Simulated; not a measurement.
The system is Cu(111).

The structure is that after relaxation.

The cell holds 4 atoms: 4 Cu. Cell: a = 2.553 Å, b = 2.553 Å, c = 24.253 Å, α = 90.0°, β = 90.0°, γ = 60.0°. Vacuum lies along c.

```xyz
4
Lattice="2.5527 0.0000 0.0000 1.2763 2.2107 0.0000 0.0000 0.0000 24.2527" Properties=species:S:1:pos:R:3
Cu    0.0000    0.0000    9.0000
Cu    1.2763    0.7369   11.0842
Cu    2.5527    1.4738   13.1685
Cu    0.0000    0.0000   15.2527
```

Level of theory: plane-wave DFT, PBE, built-in PAW. Run with cutoff 420 eV, 12×12×1 k-mesh, smearing width 0.1 eV, metal Cu, face 111, adsorbate Ba, site fcc, 4 layers, coverage 0, PAW set soft 2. Values taken over the cell's volume include its vacuum.

Running mean over 2.084 Å of the planar mean; the ramp of the sawtooth is left out.

Predict the electron's electrostatic potential energy less the Fermi level against z.

In the vacuum the potential turns flat, and its height over the Fermi level, 4.79 eV, is the work function of the face beside that plateau.

The electron's electrostatic potential energy less the Fermi level by z:

```tsv
z (Å)	electron's electrostatic potential energy less the Fermi level (eV)
3.0	4.79
3.5	4.79
4.0	4.79
4.5	4.78
5.0	4.78
5.5	4.77
6.0	4.73
6.5	4.60
7.0	4.11
7.5	2.00
8.0	-2.75
8.5	-7.12
9.0	-8.54
9.5	-8.74
10.0	-8.78
10.5	-8.81
11.0	-8.83
11.5	-8.82
12.0	-8.81
12.5	-8.81
13.0	-8.82
13.5	-8.82
14.0	-8.79
14.5	-8.76
15.0	-8.69
15.5	-8.16
16.0	-5.25
16.5	-0.203
17.0	3.41
17.5	4.43
18.0	4.68
18.5	4.76
19.0	4.78
19.5	4.78
20.0	4.79
20.5	4.79
21.0	4.79
```

Wall times in the study that this comes from, which may hold more runs than are used here (PBE, cutoff 420 eV), all on 4 threads of Arm Neoverse V1, shared host:

| run | formula | atoms | k-mesh | wall time |
| --- | --- | --- | --- | --- |
| relaxation of atoms | Cu | 4 | 12×12×1 | 4.4 s |
| relaxation of atoms | BaCu36 | 37 | 4×4×1 | 22 min |
| relaxation of atoms and DOS | BaCu16 | 17 | 6×6×1 | 3.7 min |

[Logs are printed without paths, hosts, clocks, repeated set-up lines and the standing remarks that a program may print on its own settings, such as how far it seeks lower states.]

[Hosts, paths, dates, database ids (printed as entryN), source tags and the programs' standing remarks are cut or masked in the printed files.]

[Maps of the electrostatic potential energy from the program leave out the sawtooth potential of an applied field or a dipole correction, so their vacuum need not be flat; planar profiles and work functions include it.]
